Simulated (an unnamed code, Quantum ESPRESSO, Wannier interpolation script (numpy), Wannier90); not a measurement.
# 2H CrTe2 monolayer: intrinsic Hall effects, part 3 of 3

Aim: the intrinsic anomalous Hall and Nernst conductivities of 2H CrTe2 monolayer, and how far they are converged.

Quantum ESPRESSO and Wannier90; PBE, plane waves, spinors with spin–orbit coupling; Wannier interpolation.

So far. Step 4 (SCF on spinors): The run ends ferromagnetic, in the typed pattern.

## Step 11: Sums over the zone

Level of this step: Wannier interpolation of PBE plane-wave DFT on spinors with spin-orbit coupling, PseudoDojo norm-conserving fully relativistic potentials; rigid bands, intrinsic parts; majority spin along the axis (Wannier interpolation script (numpy)).

Now the model is summed over the zone. Several meshes show the convergence; the finer ones use the symmetry of the state to skip equivalent points.

A script takes Wannier90's subspace and gauge as they are, with no iterations of its own, and reads the exact spin matrices. Pairs of states closer than 0.02 eV are damped in the spin and orbital sums (the key broadening serves the optics alone). Meshes are rounded to multiples of the Wannier mesh, and the results are averaged over the point group, which imposes its zeros and equalities. The cell holds 16.6 Å along the normal, vacuum included. Logs give S/cm of that cell; tables and results give the sheet's conductance, and components with a current or field along the normal have no meaning. The axis is that of the majority spin, which the programs print as a positive magnetization.

File berry.in:

```
seed = w
model = wannier90
reduce_mesh = true
fermi_energy = 1.35751
temperature = 100
threads = 4
electrons = 18
moments = -0.000 0.000 2.474  0.000 -0.000 -0.186  -0.000 0.000 -0.186
meshes = 52 52 1  112 112 1  164 164 1
outer_window = -11.33 19.76
frozen_window = -11.33 4.36
broadening = 0.05
plane = -0.5 -0.5 -0.0  1 0 0  0 1 0
plane_points = 61
node_window = 0.2
node_mesh = 14
```

Started as:

```sh
> python berry.py berry.in
```

Log:

```text
Wannier interpolation of Berry-phase quantities

 bands 94, functions 28, k-points 16 (4 4 1), neighbours 8
 states in the outer window: 84 to 93; frozen: 25 to 26
 subspace: Omega_I = 35.2311 A^2 [...]; least singular value of the projections 3.62e-01; [...]; share on the trial orbitals 0.9437
 total spread 49.0159 A^2
   n      centre (A)                     spread (A^2)
   1   -0.0311    0.0178    8.2950     2.1893
   2   -0.2713    0.1542    8.2951     2.5069
   3    0.0003   -0.0002    8.2950     0.8245
   4    0.0067   -0.0038    8.2950     1.3613
   5    0.0000   -0.0043    8.2950     0.7871
   6   -0.0019   -0.0028    8.2950     1.0036
[...]
sums are averaged over 12 operations of the point group (6 with time reversal)
 Fermi level of the model for 18 electrons at 100 K: 1.3444 eV (-13 meV from the typed one)
 model ready after 2 s

 anomalous Hall conductivity at the Fermi level (S/cm)
   mesh            T = 0: yz          zx          xy    |  T: yz          zx          xy       seconds   points summed
   52   52    1          0.0         0.0       -39.3  |         0.0         0.0       -38.2       2.1      2704
  112  112    1          0.0         0.0       -34.7  |         0.0         0.0       -34.4       1.9      2320
  164  164    1          0.0         0.0       -35.6  |         0.0         0.0       -35.3       3.7      4816
 mesh 52 52 1: spin Hall z:xy x:yz y:zx      13.8      -4.6      -4.3; orbital      92.8     -13.0      41.0; Nernst   0.000   0.000  -0.043
 mesh 112 112 1: spin Hall z:xy x:yz y:zx      12.9      -4.6      -4.3; orbital      94.2     -13.0      40.8; Nernst   0.000   0.000  -0.031
 mesh 164 164 1: spin Hall z:xy x:yz y:zx      13.3      -4.6      -4.3; orbital      94.0     -12.9      40.8; Nernst   0.000   0.000  -0.035
 largest part removed by the averaging on the shifted mesh 52 52 1 (noise of model and mesh): ahc 0, shc 0, ohc 3

 at the Fermi level, T = 100 K: states below 18.000, density of states 3.142 /eV a cell
 anomalous Nernst conductivity yz zx xy (A/(m K)):     0.000     0.000    -0.035
 plasma energies xx yy zz (eV):    1.641    1.641    0.000
 spin moment of the model (muB):    0.000    0.000    2.063
 orbital moment about the atoms (muB):   0.0000   0.0000   0.0268
 spin Hall conductivity ((hbar/e) S/cm); rows current, columns field
   x         0.0        0.0        0.0
             0.0        0.0       -4.6
             0.0        4.3        0.0
   y         0.0        0.0        4.6
             0.0        0.0        0.0
            -4.3        0.0        0.0
   z         0.0       13.3        0.0
           -13.3        0.0        0.0
             0.0        0.0        0.0
 orbital (atom-centred) Hall conductivity ((hbar/e) S/cm); rows current, columns field
   x         0.0        0.0        0.0
             0.0        0.0      -12.9
             0.0      -40.8        0.0
   y         0.0        0.0       12.9
             0.0        0.0        0.0
            40.8        0.0        0.0
   z         0.0       94.0        0.0
           -94.0        0.0        0.0
             0.0        0.0        0.0
[...]
curvature map on 61 x 61 points: largest |Omega| x y z (A^2)        0.0        0.0      108.2

 touching points of neighbouring bands within 0.2 eV: 0 found (0 s; the search isn't exhaustive)
    k (fractional)              lower band  E-EF (eV)  Chern number

 done after 13 s
```

Elapsed: 13 s, on 4 threads of Arm Neoverse N1, shared host; peak memory 0.14 GiB; 38 s of CPU time.

The model follows the run's bands within 1.5 eV of the Fermi energy to 30 meV r.m.s. and 175 meV at worst, inside the 50 and 400 meV that were set as limits.

On the meshes from coarse to fine the Hall conductance at 100 K reads -0.164, -0.147 and -0.151 e²/h. The last step changes it by about 2 %.

On the meshes from coarse to fine the spin Hall component z:xy at 100 K reads 0.059, 0.055 and 0.057 (hbar/e) e²/h. The value is small, and the last step changes it by about 0.002.

T = 100 K, mesh [164, 164, 1]. The anomalous Hall conductivity, xy by shift of the Fermi energy, zero at the neutral filling:

| shift of the Fermi energy (eV) | anomalous Hall conductivity, xy (e²/h) |
| --- | --- |
| -1.50 | 1.91 |
| -1.35 | 0.919 |
| -1.20 | 0.494 |
| -1.05 | 0.69 |
| -0.95 | -1.09 |
| -0.80 | 0.689 |
| -0.65 | 1.53 |
| -0.50 | 0.322 |
| -0.35 | 0.126 |
| -0.20 | 0.056 |
| -0.05 | -0.131 |
| 0.00 | -0.151 |
| 0.05 | -0.088 |
| 0.20 | 0.005 |
| 0.35 | -0.02 |
| 0.50 | -0.064 |
| 0.65 | -0.128 |
| 0.80 | -0.189 |
| 0.95 | -0.117 |
| 1.05 | -0.016 |
| 1.20 | -0.728 |
| 1.35 | -0.773 |
| 1.50 | -0.704 |

T = 100 K, mesh [164, 164, 1]. Table of spin Hall conductivity, z:xy by shift of the Fermi energy, zero at the neutral filling:

shift of the Fermi energy (eV), spin Hall conductivity, z:xy ((hbar/e) e²/h) and a bar from the least value:
```
    -1.50     -0.197 #####
    -1.40      0.898 ##############################
    -1.30      0.466 ####################
    -1.20      0.667 #########################
    -1.10      0.374 ##################
    -1.00      0.216 ##############
    -0.90     -0.418 
    -0.80      0.410 ###################
    -0.65      0.888 ##############################
    -0.55      0.761 ###########################
    -0.45      0.200 ##############
    -0.35      0.065 ###########
    -0.25     -0.025 #########
    -0.15     -0.048 ########
    -0.05      0.030 ##########
     0.00      0.057 ###########
     0.05      0.053 ###########
     0.15      0.025 ##########
     0.25      0.027 ##########
     0.35      0.039 ##########
     0.45      0.054 ###########
     0.55      0.069 ###########
     0.65      0.075 ###########
     0.80      0.088 ############
     0.90      0.099 ############
     1.00      0.098 ############
     1.10      0.192 ##############
     1.20      0.334 #################
     1.30      0.511 #####################
     1.40      0.370 ##################
     1.50      0.394 ###################
```

Sign(Ω) log10(1 + |Ω|/Å²), Ω along z of the filled states over k along [1.0, 0.0, 0.0] and k along [0.0, 1.0, 0.0].

Ten even steps from '_' (-1.44) to '@' (1.72), each cell a mean:
```
==++++++++++******++++++++++==--------------::--------------
--====++++++++******++++++++==------------::::::::----------
----::==++**##%%@@@@%%##**++==------------::::::::::::------
----::::--++**####********++==--::::------::::------::::----
----....::--====--::::::--======::::..------::::------::::--
----..__..--====--::....::--======::..__::----::::::::::::--
----..____==++++++--::::::::--++++++--..__..--------::::----
----..____++******++==------==++******++::__..::------------
----......==********++==----====++******++::....::----------
----::::::--++******++============++******++--::::::--------
----------====++++++++====**##**++====++++++==--------------
++++====++++++==------==--==**##**--====------==++++++==++++
++++++++++****++--::::------==++++--------::::--++****++++++
++++++++++++**##**::..::::--==========----::..::--####**++++
++++++++++++++**@@##--::::::==++++++++==--::::::::%%@@**++++
******************%%%%==------++********++==------%%@@******
********************##%%**++==++++********++====++##%%******
********++********++++****++++====++******++====++******++++
++******++++******++++++++++==----::..::::..::::--==++++++++
++++****************++++++++==--::::..________..::::--++++++
++++++++************++++++++==----::::::::::::::::::----==++
++++++++++********++++++++++==----------------------------==
```
Columns: k along [1.0, 0.0, 0.0] from -0.5 to 0.5; rows upwards: k along [0.0, 1.0, 0.0] from -0.5 to 0.5.

## Step 12: Spin Hall conductivity by postw90

postw90 gives one component by its own formula, as a check of size and sign.

File w.win:

```
(the same file with)
berry = true
berry_task = shc
shc_method = qiao
berry_kmesh = 48 48 1
shc_alpha = 1
shc_beta = 2
shc_gamma = 3
kubo_adpt_smr = false
kubo_smr_fixed_en_width = 0.1
fermi_energy_min = 0.3575
fermi_energy_max = 2.3575
fermi_energy_step = 0.1
```

Started as:

```sh
> OMP_NUM_THREADS=1 mpirun -n 4 postw90.x w > shc.out
```

Log:

```text
[excerpt: banners, tables of k-points and intermediate centres left out]
                                    SYSTEM
                                    ------
                              Lattice Vectors (Ang)
                    a_1     3.658566  -0.000000  -0.000000
                    a_2    -1.829283   3.168411  -0.000000
                    a_3    -0.000000  -0.000000  16.590000
                   Unit Cell Volume:     192.30867  (Ang^3)
                        Reciprocal-Space Vectors (Ang^-1)
                    b_1     1.717390   0.991536   0.000000
                    b_2     0.000000   1.983071   0.000000
                    b_3     0.000000   0.000000   0.378733
 *----------------------------------------------------------------------------*
 |   Site       Fractional Coordinate          Cartesian Coordinate (Ang)     |
 +----------------------------------------------------------------------------+
 | cr   1   0.00000   0.00000   0.50000   |    0.00000  -0.00000   8.29500    |
 | te   1   0.33333   0.66667   0.60200   |   -0.00000   2.11227   9.98713    |
 | te   2   0.33333   0.66667   0.39800   |   -0.00000   2.11227   6.60287    |
 *----------------------------------------------------------------------------*
 *-------------------------------- POSTW90 -----------------------------------*
 |  Number of Wannier Functions               :                28             |
 |  Number of electrons per state             :                 1             |
 |  Scissor shift applied to conduction bands :             0.000             |
 |  Number of valence bands                   :       not defined             |
 |  Fermi energy     :      21 steps from    0.357 to    2.357 eV             |
 |  Output verbosity (1=low, 5=high)          :                 1             |
[... cut ...]
 | Completeness relation is fully satisfied [Eq. (B1), PRB 56, 12847 (1997)]  |
 +----------------------------------------------------------------------------+
 |                  b_k Vectors (Ang^-1) and Weights (Ang^2)                  |
 |                  ----------------------------------------                  |
 |            No.         b_k(x)      b_k(y)      b_k(z)        w_b           |
 |            ---        --------------------------------     --------        |
 +----------------------------------------------------------------------------+
 |                           b_k Directions (Ang^-1)                          |
 |                           -----------------------                          |
 |            No.           x           y           z                         |
 |            ---        --------------------------------                     |
 +----------------------------------------------------------------------------+
 Reading restart information from file w.chk :
 written on   at 21:08:45 ... done
 Reading overlaps from w.mmn in get_AA_R
 Computed and read Wannier centres different. This can happen for guiding_centres=T
 Reading spin matrices from w.spn in get_SS_R : Created
 Reading spin matrices from w.spn in get_SHC_R : Created
 Reading overlaps from w.mmn in get_SHC_R
 Properties calculated in module  b e r r y
   * Spin Hall Conductivity
     Qiao's SHC (Phys.Rev.B 98.214402)
     Fermi energy scan
 Calculation started
   k-points       wall      diff
 Interpolation grid: 48 48 1
 Using fixed smearing
       fixed smearing width    0.100 eV
 Output data files related to Spin Hall conductivity:
   * w-shc-fermiscan.dat
 All done: postw90 exiting
```

T = 0 K, mesh [48, 48, 1]. Table of spin Hall conductivity, z:xy by shift of the Fermi energy, zero at the Fermi energy typed for the model:

| shift of the Fermi energy (eV) | spin Hall conductivity, z:xy ((hbar/e) e²/h) |
| --- | --- |
| -1.000 | 0.251 |
| -0.900 | -0.069 |
| -0.800 | 0.354 |
| -0.700 | 0.669 |
| -0.600 | 0.664 |
| -0.500 | 0.224 |
| -0.400 | 0.078 |
| -0.300 | -0.008 |
| -0.200 | -0.046 |
| -0.100 | -0.018 |
| 0.000 | 0.019 |
| 0.100 | 0.018 |
| 0.200 | 0.023 |
| 0.300 | 0.027 |
| 0.400 | 0.039 |
| 0.500 | 0.057 |
| 0.600 | 0.063 |
| 0.700 | 0.072 |
| 0.800 | 0.075 |
| 0.900 | 0.076 |
| 1.000 | 0.152 |

The scan is centred on the Fermi energy typed for the model. At zero temperature and on this coarse mesh it is a rough check: at zero shift it gives 0.019 against 0.057 from the script's dense sum.

## Step 13: By hand

The log gives -35.3 S/cm for a cell 16.59 Å high. A sheet's conductance is that value times the height: -35.3 S/cm × 16.59×10⁻⁸ cm = -0.586×10⁻⁵ S. One quantum is e²/h = 3.874×10⁻⁵ S, so the sheet carries -0.151 e²/h, whatever the vacuum.

## Step 14: Summary of results

```yaml
state: ferromagnetic
anomalous_hall_conductivity_at_100_k_sigma_xy: -0.151 e²/h
anomalous_nernst_conductivity_at_100_k: -0.058 nA/K, in doubt
spin_hall_conductivity_z_xy_spin_current_field_at_100_k: 0.057 (hbar/e) e²/h
wannier_functions: 28, miss along the path 30 meV r.m.s. near the Fermi energy
```

In words: At 100 K the intrinsic Hall conductivity of the sheet is -0.151 e²/h. The spin Hall conductivity z:xy is 0.057 (hbar/e) e²/h. In doubt: the Nernst value (not checked against a second model). A shift of the Fermi energy by ±0.1 eV moves the largest component between -0.151 and -0.031 e²/h, so doping, disorder or another functional can change it much. The curvature on the map reaches about 108 Å². In the results only the spin Hall component with the spin along the moments is given; where spin–orbit splittings are small, it also hangs on the damping of close pairs (0.02 eV here). Only the intrinsic part is computed; wherever there are carriers, scattering adds side-jump and skew parts of either sign. The typed magnetic state was kept; it was not shown to be the lowest, and a real sample may order otherwise.

[Logs and program files are shortened in this print: banners, set-up blocks, solver, clock and traceback lines can be left out without a mark of their own.]

[Logs are printed without paths, hosts, clocks, repeated set-up lines and the standing remarks that a program may print on its own settings, such as how far it seeks lower states.]

[Hosts, paths, dates, database ids (printed as entryN), source tags and the programs' standing remarks are cut or masked in the printed files.]

[Where a cell is said to come from a database of computed structures, the database is the Materials Project.]

[Lattice constants of own cells that a recipe calls measured were typed without a cited source.]

[This study's Quantum ESPRESSO runs used version 7.5.]
